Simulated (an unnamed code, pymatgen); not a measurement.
# An unknown phase: cell and symmetry from its lines

Radiation: neutrons of λ = 1.225 Å. One phase. Its formula is TiNiCl6.

Calculated pattern (pymatgen): kinematic powder neutron diffraction, constant wavelength, bound coherent scattering lengths of natural elements, Lorentz factor 1/(sin² θ cos θ), nuclear scattering alone, no thermal factor. In this Laue class inequivalent planes fall at the same angle; a line is named by one strong member, which may differ between radiations. Listed are lines of intensity 1 or more between 1° and 40°.

```tsv
2θ (°)	I
13.201	4.8
14.421	12.1
16.325	5.1
23.896	11.6
26.101	4.1
26.582	17.2
27.395	100.0
28.021	3.6
32.993	2.4
34.152	2.5
35.678	2.1
36.042	28.5
37.150	5.5
```

Q: What are the crystal system, the lattice parameters and the possible space groups?

A cell with hexagonal axes accounts for every line: 1/d² = 4(h² + hk + k²)/(3a²) + l²/c². Least squares over the listed lines gives 4/(3a²) = 0.038080 and 1/c² = 0.003913 Å⁻².

| 2θ (°) | 1/d² obs | hkl | 1/d² calc |
| --- | --- | --- | --- |
| 13.201 | 0.03522 | 003 | 0.03522 |
| 14.421 | 0.04199 | 101 | 0.04199 |
| 16.325 | 0.05373 | 012 | 0.05373 |
| 23.896 | 0.11424 | 110 | 0.11424 |
| 26.101 | 0.13592 | 015 | 0.13591 |
| 26.582 | 0.14088 | 006 | 0.14088 |
| 27.395 | 0.14946 | 113 | 0.14946 |
| 28.021 | 0.15623 | 021 | 0.15623 |
| 32.993 | 0.21493 | 024 | 0.21493 |
| 34.152 | 0.22984 | 107 | 0.22983 |
| 35.678 | 0.25015 | 205 | 0.25015 |
| 36.042 | 0.25511 | 116 | 0.25512 |
| 37.150 | 0.27048 | 211 | 0.27047 |

Cell: a = 5.9172 Å, c = 15.9855 Å; volume 484.7 Å³.

All indices obey -h+k+l=3n, so the lattice is rhombohedrally centred (R). The space group sets no further condition on zones or rows. Absences alone leave R3, R-3, R32, R3m and R-3m; intensities must choose among them.

In the model, 3 formula units of TiNiCl6 fill the cell, 20.2 Å³ a site, density 3.28 g/cm³.

The pattern was computed from this structure, TiNiCl6, R-3 (no. 148):

```
site  atom       x       y       z
  3b    Ni     1/3     2/3     1/6
  3a    Ti       0       0       0
 18f    Cl  0.9988  0.6512  0.2502
```

The structure is made up (other elements in a known structure type) and was relaxed with DFT (PBEsol) in that symmetry; it need not be stable.

Measured cost of the runs behind these results (TiNiCl6), all on 4 threads of Arm Neoverse V2, shared host:

| program | run | level | atoms | k-mesh | cutoff | wall time |
| --- | --- | --- | --- | --- | --- | --- |
| pymatgen | neutron powder pattern | – | – | – | – | 1.2 s |
| unnamed code | cell relaxation | PBEsol, spin-polarised | 8 | 5×5×5 | 420 eV | 53 s |

[Logs are printed without paths, hosts, clocks, repeated set-up lines and the standing remarks that a program may print on its own settings, such as how far it seeks lower states.]

[A formula made up here can match a known compound.]
